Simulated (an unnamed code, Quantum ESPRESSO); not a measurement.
Records of electronic-structure calculations.

## Complex bands of SrZrO3, cubic perovskite type, lattice constant set to 4.305 Å

It takes space group Pm-3m (No. 221, cubic). The conventional cell has a = 4.305 Å, b = 4.305 Å, c = 4.305 Å, α = 90.00°, β = 90.00°, γ = 90.00°. Sr has 12 O at 3.04 Å nearest. Nearest to O lie 2 Zr at 2.15 Å and 4 Sr at 3.04 Å. Nearest to Zr lie 6 O at 2.15 Å. Farther neighbours and most contacts between anions are not listed.

```yaml
method: plane-wave DFT, PBE, SG15 norm-conserving pseudopotentials (and 2 further levels or steps)
program: Quantum ESPRESSO 7.5 and the unnamed code
settings_of_one_run: cutoff 60 Ry, fixed occupations, nbnd 24, SCF threshold 1.00e-9 Ry, sg15-pbe-1.2 potentials, 6×6×6 k-mesh
notes: The structure was built from a prototype and need not be the compound’s stable phase. A semilocal gap is too small, often by a third to a half and by more in narrow-gap crystals, so real barriers decay faster. Spin-orbit coupling is left out; depending on the atoms that carry the levels of interest, it can split and shift them by tens to hundreds of meV.
gap_on_the_scf_mesh: 3.10 eV
smallest_kappa_at_mid_gap_among_the_four_k_points_at_the_zone_centre: 0.274 Å⁻¹
peak_of_the_smallest_kappa_in_the_stop_band_at_the_zone_centre: 0.281 Å⁻¹
peak_of_the_smallest_kappa_in_the_stop_band_at_1_over_2_0: 0.319 Å⁻¹
peak_of_the_smallest_kappa_in_the_stop_band_at_1_over_4_0: 0.310 Å⁻¹
energy_of_the_peak_at_the_zone_centre_over_the_highest_filled_level: 2.08 eV
peak_at_the_zone_centre_by_dft: 0.278 Å⁻¹
```

With a gap of 3.10 eV on the mesh, the smallest κ at mid-gap among the four k points, at the zone centre is 0.274 Å⁻¹ (PBE, SG15 norm-conserving). For a barrier with the Fermi level at mid-gap the slowest state found, at the zone centre, loses a factor of ten in probability every 4.2 Å or so.

Wall times in the study that this comes from, which may hold more runs than are used here (PBE, SrZrO3, 5 atoms), on shared hosts:

| program | run | k-mesh | cutoff | hardware | runs | wall time |
| --- | --- | --- | --- | --- | --- | --- |
| unnamed code | SCF and transmission | 6×6×6 | 420 eV | 2 threads of Intel Xeon Platinum 8259CL at 2.50GHz (Skylake/Cascade Lake) | 1 | 34 s |

Each time is that of one step. Some steps read the files of earlier runs, which need not all be listed here.

[Logs are printed without paths, hosts, clocks, repeated set-up lines and the standing remarks that a program may print on its own settings, such as how far it seeks lower states.]

[Hosts, paths, dates, database ids (printed as entryN), source tags and the programs' standing remarks are cut or masked in the printed files.]

[Maps of the electrostatic potential energy from the unnamed code leave out the sawtooth potential of an applied field or a dipole correction, so their vacuum need not be flat; planar profiles and work functions include it.]
